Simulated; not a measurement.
**Current across vacuum gaps: Pt(111) / 4.75 Å vacuum / Pt(111) and others**

Wanted: the decay constant and apparent barrier from a series of gaps about Pt(111) / 4.75 Å vacuum / Pt(111).

Program: an electronic-structure code. Level of theory: plane-wave DFT, LDA, PAW files; density and current solved under bias between two reservoirs (Landauer), atoms on ideal sites; PAW set soft_1. Results are calculated unless marked as measured.

## (1) The starting structure

The cell holds 22 atoms: 22 Pt. Cell: a = 2.773 Å, b = 2.773 Å, c = 64.035 Å, α = 90.0°, β = 90.0°, γ = 120.0°. It derives from Pt. Regions: left lead, 11 atoms (11 Pt); right lead, 11 atoms (11 Pt). Vacuum lies along c.

## (2) Gap of 4.75 Å

The density is solved on a 8×8 mesh with one point along the slab's normal, since vacuum closes the cell; the transmission takes a finer 18×18 mesh, because tunnelling weighs small parts of the zone. The current is taken at 300 K, and the energy step of 0.036 eV resolves that Fermi function; the density is filled with the wider smearing of 0.1 eV, which the coarser mesh needs. The outer part of each lead acts as a reservoir.

input.yaml

```yaml
crystal:
  lattice:
    - [2.7731313745, 0.0, 0.0]
    - [-1.3865656872, 2.4016022183, 0.0]
    - [0.0, 0.0, 64.0350457142]
  atoms:
    - { symbol: Pt, position: [0.0, 0.0, 0.1093151402] }
    - { symbol: Pt, position: [0.3333333333, 0.6666666667, 0.1446747196] }
    - { symbol: Pt, position: [0.6666666667, 0.3333333333, 0.1800342991] }
    - { symbol: Pt, position: [0.0, 0.0, 0.2153938785] }
    - { symbol: Pt, position: [0.3333333333, 0.6666666667, 0.250753458] }
    - { symbol: Pt, position: [0.6666666667, 0.3333333333, 0.2861130374] }
    - { symbol: Pt, position: [0.0, 0.0, 0.3214726168] }
    - { symbol: Pt, position: [0.3333333333, 0.6666666667, 0.3568321963] }
    - { symbol: Pt, position: [0.6666666667, 0.3333333333, 0.3921917757] }
    - { symbol: Pt, position: [0.0, 0.0, 0.4275513551] }
    - { symbol: Pt, position: [0.3333333333, 0.6666666667, 0.4629109346] }
    - { symbol: Pt, position: [0.0, 0.0, 0.5370890654] }
    - { symbol: Pt, position: [0.3333333333, 0.6666666667, 0.5724486449] }
    - { symbol: Pt, position: [0.6666666667, 0.3333333333, 0.6078082243] }
    - { symbol: Pt, position: [0.0, 0.0, 0.6431678037] }
    - { symbol: Pt, position: [0.3333333333, 0.6666666667, 0.6785273832] }
    - { symbol: Pt, position: [0.6666666667, 0.3333333333, 0.7138869626] }
    - { symbol: Pt, position: [0.0, 0.0, 0.749246542] }
    - { symbol: Pt, position: [0.3333333333, 0.6666666667, 0.7846061215] }
    - { symbol: Pt, position: [0.6666666667, 0.3333333333, 0.8199657009] }
    - { symbol: Pt, position: [0.0, 0.0, 0.8553252804] }
    - { symbol: Pt, position: [0.3333333333, 0.6666666667, 0.8906848598] }
kpoints:
  mp_grid: { grid: [8, 8, 1] }
hamiltonian:
  xc: lda
  pseudopotentials: { kind: paw, paw: { folder: soft_1 }, xc_functional: pbe }
scf:
  occupations: { method: fermi_dirac, width: 0.1 }
  max_iter: 80
output:
  current_voltage:
    leads: [[4, 5], [15, 16]]
    bias: [0.6]
    kmesh: [18, 18]
    de: 0.036
    electrode_ends: [10, 11]
  write_potential: true
  write_density: true
  volumetric_format: npy
  elf: true
```

Command:

```console
dft run input.yaml --threads 4 --pin off --max-ram 15360MiB --backend cpu --events-out ev --progress --plain --runs-dir out
```

Numbers of over 12 decimals in the logs are rounded to 6 here.

The log of the run:

```text
Engine: dft, x86_64-unknown-linux-gnu
Pseudopotentials: kind: paw
Pseudopotential: Pt, paw, valence charge 18, recommended cutoff 420 eV (normal), soft_1/Pt.paw
Functional definition: SPW92
  exchange = slater_x
  correlation = pw_c
Crystal: 22 atoms, lattice volume = 426.471 Å³
Basis set: ecut = 420 eV, 8387 PW (Γ)
Bands: 238, of which v1, the nominal top of the filled ones, is band 198 counted from 1 (197 counted from 0)
Symmetry: 12 space group operations
Space group: P-3m1 (ITA 164), of the structure as read, at distance tolerance 7.5e-5 Å
k-points: 10 of 64
Non-local potential: Pt, projectors of the file, l = 0: 3, l = 1: 2, l = 2: 2, l = 3: 1
PAW form: soft (Blöchl's): semilocal exchange-correlation on the pseudo side does not see the compensation charge
PAW frozen core: Pt, regenerated for the run's functional, and the local potential with it (the file was generated under x = pbe(κ = 0.804, μ = 0.219515), c = pbe(β = 0.066725))
PAW one-centre angular grid: Pt, 590 points (default); XC on 64 Gauss nodes
Initial density: superposition of atomic densities (neutral atoms: chi_scale 0, normalization atom)
Initial wavefunctions: pseudopotential atomic-orbital guess
Functional: x = slater, c = lda
SCF iter   1: F=—  HF=-269424.786882 eV  |F-HF|=—  |Δ(HF+E_count)|=         —  Δρ=8.50e-2  dr2=6.29e1  ethr=3.10e-3  ⟨swp⟩=6.5  Hψ=8979  notcnv=0  defer=46
preconditioner: auto → LDOS  [metal: Δε(μ)=0.007 eV  Ē_g=8.195 eV  σ=0.100 eV  W_gap=0.02  n_scr=132 (ndim 8)  ℏωp=26.7 eV  f_vac=0.200  D(μ)=36.31/eV (n_scr^D=434)  β→1.0]
SCF iter   2: F=—  HF=-269423.452921 eV  |F-HF|=—  |Δ(HF+E_count)|=    1.33e0  Δρ=7.69e-2  dr2=2.52e1  ethr=3.10e-3  ⟨swp⟩=3.0  Hψ=5870  notcnv=0  defer=164
SCF iter   3: F=—  HF=-269415.214199 eV  |F-HF|=—  |Δ(HF+E_count)|=    8.24e0  Δρ=1.10e-2  dr2=1.48e0  ethr=3.10e-3  ⟨swp⟩=2.1  Hψ=4531  notcnv=0  defer=184
SCF iter   4: F=—  HF=-269415.015498 eV  |F-HF|=—  |Δ(HF+E_count)|=   1.99e-1  Δρ=2.64e-3  dr2=1.44e-1  ethr=3.74e-4  ⟨swp⟩=2.7  Hψ=4014  notcnv=0  defer=176
SCF iter   5: F=—  HF=-269414.999687 eV  |F-HF|=—  |Δ(HF+E_count)|=   1.58e-2  Δρ=1.10e-3  dr2=3.05e-2  ethr=3.62e-5  ⟨swp⟩=2.2  Hψ=3315  notcnv=0  defer=176
SCF iter   6: F=—  HF=-269414.998511 eV  |F-HF|=—  |Δ(HF+E_count)|=   1.18e-3  Δρ=5.18e-4  dr2=4.36e-3  ethr=7.69e-6  ⟨swp⟩=2.0  Hψ=3052  notcnv=0  defer=176
SCF iter   7: F=—  HF=-269414.998189 eV  |F-HF|=—  |Δ(HF+E_count)|=   3.22e-4  Δρ=2.36e-4  dr2=1.28e-3  ethr=1.10e-6  ⟨swp⟩=2.0  Hψ=3104  notcnv=0  defer=176
SCF iter   8: F=—  HF=-269414.998165 eV  |F-HF|=—  |Δ(HF+E_count)|=   2.47e-5  Δρ=8.94e-5  dr2=1.07e-4  ethr=3.23e-7  ⟨swp⟩=1.7  Hψ=2711  notcnv=0  defer=176
SCF iter   9: F=—  HF=-269414.998134 eV  |F-HF|=—  |Δ(HF+E_count)|=   3.12e-5  Δρ=3.93e-5  dr2=2.20e-5  ethr=2.71e-8  ⟨swp⟩=1.9  Hψ=3033  notcnv=0  defer=176
SCF iter  10: F=—  HF=-269414.999233 eV  |F-HF|=—  |Δ(HF+E_count)|=   1.10e-3  Δρ=1.46e-5  dr2=4.91e-6  ethr=5.57e-9  ⟨swp⟩=2.4  Hψ=3376  notcnv=0  defer=176
SCF iter  11: F=—  HF=-269414.999233 eV  |F-HF|=—  |Δ(HF+E_count)|=   1.60e-7  Δρ=6.18e-6  dr2=8.08e-7  ethr=1.24e-9  ⟨swp⟩=1.6  Hψ=2493  notcnv=0  defer=176
SCF iter  12: F=-269414.999232 eV  HF=-269414.999233 eV  |F-HF|=8.06e-8  |Δ(HF+E_count)|=   2.81e-8  Δρ=1.77e-6  dr2=8.32e-8  ethr=2.53e-11  ⟨swp⟩=11.2  Hψ=10164  notcnv=0
SCF 1 converged in 12 iterations: F = -269414.999232 eV  dr2 = 8.32e-8
  greatest PAW one-centre occupation: 1.000 electrons in one spin orbital (limit 2), on the Pt atom at site 13 (counted from 0), in its partial waves of l = 0
bias +0 V, iteration  1: dr2 1.44e-1 eV, mean Fermi level 16.5330 eV
bias +0 V, iteration  2: dr2 4.14e-3 eV, mean Fermi level 16.5313 eV
bias +0 V, iteration  3: dr2 2.04e-3 eV, mean Fermi level 16.5348 eV
bias +0 V, iteration  4: dr2 2.92e-4 eV, mean Fermi level 16.5340 eV
bias +0 V, iteration  5: dr2 7.05e-5 eV, mean Fermi level 16.5347 eV
bias +0 V, iteration  6: dr2 1.08e-5 eV, mean Fermi level 16.5345 eV
bias +0 V, iteration  7: dr2 2.86e-6 eV, mean Fermi level 16.5347 eV
bias +0 V, iteration  8: dr2 4.30e-7 eV, mean Fermi level 16.5346 eV
bias +0 V, iteration  9: dr2 1.07e-7 eV, mean Fermi level 16.5346 eV
bias +0 V, iteration 10: dr2 1.03e-8 eV, mean Fermi level 16.5346 eV
bias +0.6 V, iteration  1: dr2 2.74e3 eV, mean Fermi level 16.5728 eV
bias +0.6 V, iteration  2: dr2 6.84e2 eV, mean Fermi level 16.5428 eV
bias +0.6 V, iteration  3: dr2 1.36e0 eV, mean Fermi level 16.5322 eV
bias +0.6 V, iteration  4: dr2 2.45e0 eV, mean Fermi level 16.5354 eV
bias +0.6 V, iteration  5: dr2 1.13e-1 eV, mean Fermi level 16.5356 eV
bias +0.6 V, iteration  6: dr2 4.65e-3 eV, mean Fermi level 16.5355 eV
bias +0.6 V, iteration  7: dr2 1.76e-3 eV, mean Fermi level 16.5356 eV
bias +0.6 V, iteration  8: dr2 2.35e-4 eV, mean Fermi level 16.5353 eV
bias +0.6 V, iteration  9: dr2 2.83e-4 eV, mean Fermi level 16.5354 eV
bias +0.6 V, iteration 10: dr2 8.25e-6 eV, mean Fermi level 16.5354 eV
bias +0.6 V, iteration 11: dr2 2.75e-7 eV, mean Fermi level 16.5354 eV
bias +0.6 V, iteration 12: dr2 1.32e-7 eV, mean Fermi level 16.5354 eV
bias +0.6 V, iteration 13: dr2 5.36e-8 eV, mean Fermi level 16.5354 eV
transmission: 143 of 1406 steps passed
transmission: 283 of 1406 steps passed
[...]
transmission: 1406 of 1406 steps passed
WARN: The output density's exchange-correlation potential varies sharply where the density is thin. Do not read a vacuum level from v_tot or v_xc, or from such a field of the output density. On a cell that repeats whose density bears no net charge and no dipole along the vacuum's axis use v_es (v_loc + v_h of the components); under efield.dipole_correction with no amplitude use v_es + v_field, which holds any externa [...]
SCF converged after 12 iterations
Free energy (F): -269414.999232 eV
Harris-Foulkes:  -269414.999233 eV  (|F-HF|=8.06e-8)
Internal energy: -269413.686933 eV  (E = F + TS)
E sigma→0 (E₀):  -269414.343083 eV
Entropy (-TS):   -1.312299 eV (-59.650 meV/atom)
Fermi energy:    16.528954 eV
--- Per-component energies (eV) ---
  E_band       = -5508.588071
  E_kinetic    = 13128.502965
  E_local      = -673285.377347  (includes V_loc(G=0)·N_el)
  E_nonlocal   = 4642.365764
  E_hartree    = 331544.214828
  E_xc         = -5078.588206
  E_vxc        = -5959.191549  (∫ρ·V_xc dr)
  E_paw        = -202549.605900  (= ΣΔE_a)
  E_vpaw       = -7123.200036  (= ΣTr[D̂ρ^β])
  E_aug_tail   = 0.024736  (compensation charges beyond the density's cutoff)
  E_ewald      = 262174.570250
  E_core_change = 10.205978  (= ΣΔE_core)
  E_smearing   = -1.312299  (= −TS)
  E_closure    = -0.000000  (closes the sum)
  Σ components = -269414.999232   (vs F -269414.999232, Δ=0.00e0)
--- Band table (eV; the first three rows and the last of 10) ---
  k-point 0: bands = [... 194 lower, 15.3137, 15.3137, 15.3475, 15.4497, 15.6236, 15.6236, 15.6238, 15.6238, ... 36 higher]
  k-point 1: bands = [... 194 lower, 15.1945, 15.2701, 15.3793, 15.3796, 15.4914, 15.5818, 15.6605, 15.6609, ... 36 higher]
  k-point 2: bands = [... 194 lower, 15.5388, 15.5875, 15.5879, 15.6015, 15.7505, 15.7510, 16.0319, 16.0325, ... 36 higher]
  k-point 9: bands = [... 194 lower, 16.5608, 16.5608, 16.5785, 16.5795, 20.3941, 20.3944, 20.3978, 20.3984, ... 36 higher]
--- Current–voltage curve ---
  leads      : [4, 5] from 7.00 to 29.64 and [15, 16] from 34.39 to 57.04 Å, reservoirs outside 21.41 and 42.63
  electrodes : end at 29.64 and 34.39 Å
  density    : 250 bands, filled at a thermal energy of 1.000e-1 eV; current at 300 K
  bias (V)   current (A)   every other point   every other energy   edges, levels   drop (V)   electrons moved   misfit (meV)   iterations
        +0      0.0000e0            0.0000e0             0.0000e0        0.0000e0     +0.000            0.00e0           27.4   10
      +0.6     2.9392e-6           2.6614e-6            2.9393e-6       2.0533e-9     +0.590           9.12e-3           28.2   13
  At 0 V the conductance is 4.7909e-6 S, 7.1936e13 S/m².
```

Wall time 3.1 min (4 threads of Intel Xeon Platinum 8488C (Sapphire Rapids), shared host); peak memory 3.5 GiB.

In the SCF lines HF is the Harris–Foulkes energy and dr2 the Hartree energy of the density residual, in eV; the loop may stop once dr2 is under the threshold and the program's other checks hold. Hψ counts applications of the Hamiltonian.

Numbers from this step:

| Property | Result |
| --- | --- |
| free energy | -269414.9992 eV |
| energy at zero smearing | -269414.3431 eV |
| Fermi energy | 16.53 eV |
| conductance at 0 V | 7.19e13 S/m² |
| conductance at 0 V per cell | 0.06183 G₀ |
| current at 0.6 V | 2.94e-6 A |
| voltage drop at 0.6 V | 0.5903 V |
| cell area | 6.660 Å² |
| I/V at the lowest positive bias, per cell | 0.06322 G₀ |

Cell area 6.660 Å². Current through one cell, I against bias:

| bias (V) | current through one cell, I (μA) |
| --- | --- |
| 0.000 | 0 |
| 0.600 | 2.94 |

Curves for up to five of the biases; the window between the two Fermi levels is ±V/2. The transmission per spin, zone mean by energy, zero at the mean Fermi level; read off at these points:

```csv
energy (eV),0 V,0.6 V
-0.576,-,0.0879
-0.540,-,0.104
-0.504,-,0.103
-0.468,-,0.0853
-0.432,-,0.0775
-0.396,-,0.0792
-0.360,-,0.0776
-0.324,-,0.0771
-0.288,0.0866,0.0718
-0.252,0.0823,0.0728
-0.216,0.0818,0.0778
-0.180,0.0838,0.0836
-0.144,0.0920,0.0674
-0.108,0.0738,0.0619
-0.072,0.0695,0.0634
-0.036,0.0670,0.0610
0.000,0.0609,0.0583
0.036,0.0569,0.0580
0.072,0.0558,0.0587
0.108,0.0628,0.0591
0.144,0.0516,0.0611
0.180,0.0501,0.0559
0.216,0.0500,0.0550
0.252,0.0492,0.0554
0.288,0.0492,0.0537
0.324,-,0.0530
0.360,-,0.0542
0.396,-,0.0546
0.432,-,0.0547
0.468,-,0.0546
0.504,-,0.0552
0.540,-,0.0547
0.576,-,0.0547
```

Open channels of the leads at 0 V, zone mean against energy, zero at the Fermi level:

| energy (eV) | channels left | channels right |
| --- | --- | --- |
| -0.288 | 1.90 | 1.90 |
| -0.252 | 1.97 | 1.97 |
| -0.216 | 2.06 | 2.06 |
| -0.180 | 2.06 | 2.06 |
| -0.144 | 2.08 | 2.08 |
| -0.108 | 1.93 | 1.93 |
| -0.072 | 1.93 | 1.93 |
| -0.036 | 1.91 | 1.91 |
| 0.000 | 1.91 | 1.91 |
| 0.036 | 1.80 | 1.80 |
| 0.072 | 1.76 | 1.76 |
| 0.108 | 1.68 | 1.68 |
| 0.144 | 1.44 | 1.44 |
| 0.180 | 1.29 | 1.29 |
| 0.216 | 1.23 | 1.23 |
| 0.252 | 1.21 | 1.21 |
| 0.288 | 1.05 | 1.05 |

The Hartree potential energy less that at 0 V, planar mean, 0.6 V by z:

z (Å), Hartree potential energy less that at 0 V, planar mean, 0.6 V (eV) and a bar from the least value:
```
        0     -0.001 ###############
        2      0.110 ####################
        4      0.220 ##########################
        6      0.299 ##############################
        8      0.300 ##############################
       10      0.301 ##############################
       12      0.300 ##############################
       14      0.300 ##############################
       16      0.300 ##############################
       18      0.298 ##############################
       20      0.295 ##############################
       22      0.294 ##############################
       24      0.294 ##############################
       26      0.293 ##############################
       28      0.292 ##############################
       30      0.293 ##############################
       32     -0.001 ###############
       34     -0.292 
       36     -0.293 
       38     -0.294 
       40     -0.294 
       42     -0.293 
       44     -0.295 
       46     -0.298 
       48     -0.298 
       50     -0.299 
       52     -0.299 
       54     -0.298 
       56     -0.298 
       58     -0.299 
       60     -0.223 ####
       62     -0.113 #########
```

Valence density in the ca plane at fractional y = 0.667, with atoms of Pt within 0.2 Å of it. It is the smooth field of the valence electrons, not physical close to the nuclei.

Ten steps, logarithmic in the rise over the least value, from '0' (0 e/Å³) to '9' (10 e/Å³), each cell a mean:
```
64334665322333224565433566432333321000000000
64334665322333224565433566432333321000000000
53334554334565333454323454333455421000000000
33223333336887533333222333334788742000000000
22122222347999632222212222235899852100000000
22122222347999632222212222235899852100000000
32223333346888532333222333334788742000000000
43234554334665333444323454333466431000000000
```
Columns run along c (16.0 Å, from fractional 0.72 to 0.97 of the cell), rows up along a (2.8 Å). Atoms in or near the plane, at fractional coordinates: Pt at (0.78, 0.33), Pt at (0.89, 0.33).

ELF in the ca plane at fractional y = 0.667, with atoms of Pt within 0.2 Å of it. It is the smooth field of the valence electrons, not physical close to the nuclei.

Values, 5 rows by 16 columns, each cell a mean:
```
0.33 0.31 0.40 0.24 0.27 0.24 0.41 0.30 0.34 0.36 0.23 0.29 0.19 0.04 0.00 0.00
0.30 0.28 0.33 0.26 0.37 0.26 0.34 0.27 0.30 0.30 0.28 0.37 0.22 0.05 0.00 0.00
0.21 0.19 0.25 0.34 0.56 0.33 0.25 0.19 0.21 0.24 0.42 0.56 0.28 0.07 0.00 0.00
0.19 0.18 0.25 0.35 0.58 0.34 0.24 0.17 0.20 0.24 0.43 0.57 0.29 0.07 0.01 0.00
0.26 0.25 0.30 0.29 0.45 0.28 0.29 0.25 0.28 0.27 0.33 0.44 0.24 0.06 0.00 0.00
```
Columns run along c (16.0 Å, from fractional 0.72 to 0.97 of the cell), rows up along a (2.8 Å). Atoms in or near the plane, at fractional coordinates: Pt at (0.78, 0.33), Pt at (0.89, 0.33).

Electrostatic potential energy in the ca plane at fractional y = 0.667, with atoms of Pt within 0.2 Å of it. With pseudopotentials it is smooth inside the atoms' cores, unlike the true potential.

Ten even steps from '0' (-51 eV) to '9' (23 eV), each cell a mean:
```
57887557899889998646898655799988999999999999
57887557899889998645898655799988999999999999
78998778998657898767899867899766799999999999
89999889985112689888999988998411389999999999
99999999972000489999999999996100169999999999
99999999972000489999999999996100169999999999
89999889984102689888999988997311379999999999
78998778998556898777899877898755799999999999
```
Columns run along c (16.0 Å, from fractional 0.72 to 0.97 of the cell; values clipped at the 3rd and 97th percentile), rows up along a (2.8 Å). Atoms in or near the plane, at fractional coordinates: Pt at (0.78, 0.33), Pt at (0.89, 0.33).

I/V at 0.6 V is 0.06322 G0 per cell.

By hand: at 0.6 V the transmission averages 0.0632 per spin between −V/2 and V/2, so I ≈ G0 T V = 7.748×10⁻⁵ S × 0.0632 × 0.6 V = 2.9e-6 A, against 2.9e-6 A from the program's sum.

## (3) The sweep at 6.5 Å, gap 6.5 A, plane to plane

The electrodes are moved to 6.5 Å; the physical settings stay.

The cell differs from the one that the last finished run ended in (c 64.035 → 65.785 Å).

input.yaml

```yaml
crystal:
  lattice:
    - [2.7731313745, 0.0, 0.0]
    - [-1.3865656872, 2.4016022183, 0.0]
    - [0.0, 0.0, 65.7850457142]
  atoms:
    - { symbol: Pt, position: [0.0, 0.0, 0.1064071617] }
    - { symbol: Pt, position: [0.3333333333, 0.6666666667, 0.1408261131] }
    - { symbol: Pt, position: [0.6666666667, 0.3333333333, 0.1752450644] }
    - { symbol: Pt, position: [0.0, 0.0, 0.2096640157] }
    - { symbol: Pt, position: [0.3333333333, 0.6666666667, 0.244082967] }
    - { symbol: Pt, position: [0.6666666667, 0.3333333333, 0.2785019183] }
    - { symbol: Pt, position: [0.0, 0.0, 0.3129208696] }
    - { symbol: Pt, position: [0.3333333333, 0.6666666667, 0.347339821] }
    - { symbol: Pt, position: [0.6666666667, 0.3333333333, 0.3817587723] }
    - { symbol: Pt, position: [0.0, 0.0, 0.4161777236] }
    - { symbol: Pt, position: [0.3333333333, 0.6666666667, 0.4505966749] }
    - { symbol: Pt, position: [0.0, 0.0, 0.5494033251] }
    - { symbol: Pt, position: [0.3333333333, 0.6666666667, 0.5838222764] }
    - { symbol: Pt, position: [0.6666666667, 0.3333333333, 0.6182412277] }
    - { symbol: Pt, position: [0.0, 0.0, 0.652660179] }
    - { symbol: Pt, position: [0.3333333333, 0.6666666667, 0.6870791304] }
    - { symbol: Pt, position: [0.6666666667, 0.3333333333, 0.7214980817] }
    - { symbol: Pt, position: [0.0, 0.0, 0.755917033] }
    - { symbol: Pt, position: [0.3333333333, 0.6666666667, 0.7903359843] }
    - { symbol: Pt, position: [0.6666666667, 0.3333333333, 0.8247549356] }
    - { symbol: Pt, position: [0.0, 0.0, 0.8591738869] }
    - { symbol: Pt, position: [0.3333333333, 0.6666666667, 0.8935928383] }
kpoints:
  mp_grid: { grid: [8, 8, 1] }
hamiltonian:
  xc: lda
  pseudopotentials: { kind: paw, paw: { folder: soft_1 }, xc_functional: pbe }
scf:
  occupations: { method: fermi_dirac, width: 0.1 }
  max_iter: 80
output:
  current_voltage:
    leads: [[4, 5], [15, 16]]
    bias: [0.6]
    kmesh: [18, 18]
    de: 0.036
    electrode_ends: [10, 11]
  write_potential: true
  write_density: true
  volumetric_format: npy
```

The log of the run:

```text
[...]
Crystal: 22 atoms, lattice volume = 438.126 Å³
Basis set: ecut = 420 eV, 8631 PW (Γ)
Bands: 238, of which v1, the nominal top of the filled ones, is band 198 counted from 1 (197 counted from 0)
Symmetry: 12 space group operations
[...]
k-points: 10 of 64
[...]
k-point 9: bands = [... 194 lower, 15.9664, 15.9664, 15.9846, 15.9846, 19.7997, 19.7997, 19.8036, 19.8036, ... 36 higher]
--- Current–voltage curve ---
[...]
electrodes : end at 29.64 and 36.14 Å
  density    : 251 bands, filled at a thermal energy of 1.000e-1 eV; current at 300 K
[...]
+0.6     6.0887e-8           4.7254e-8            6.0883e-8      1.6246e-10     +0.599           6.21e-3           27.2   12
  At 0 V the conductance is 8.5965e-8 S, 1.2908e12 S/m².
[key lines of the parts left out:]
SCF converged after 12 iterations
Free energy (F): -269414.945801 eV
Fermi energy:    15.934617 eV
```

Wall time 2.9 min (4 threads); peak memory 3.3 GiB.

This step gave:

| Item | Value |
| --- | --- |
| free energy | -269414.9458 eV |
| energy at zero smearing | -269414.2890 eV |
| Fermi energy | 15.93 eV |
| conductance at 0 V | 1.29e12 S/m² |
| conductance at 0 V per cell | 0.001109 G₀ |
| current at 0.6 V | 6.09e-8 A |
| voltage drop at 0.6 V | 0.5991 V |
| I/V at the lowest positive bias, per cell | 0.001310 G₀ |

Cell area 6.660 Å². Table of current through one cell, I by bias:

| bias (V) | current through one cell, I (nA) |
| --- | --- |
| 0.000 | 0 |
| 0.600 | 60.9 |

I/V at 0.6 V is 0.001310 G0 per cell, against 0.06322 at 4.75 Å.

(Continued in part 2 of 2.)

[Logs are printed without paths, hosts, clocks, repeated set-up lines and the standing remarks that a program may print on its own settings, such as how far it seeks lower states.]

[Hosts, paths, dates, database ids (printed as entryN), source tags and the programs' standing remarks are cut or masked in the printed files.]
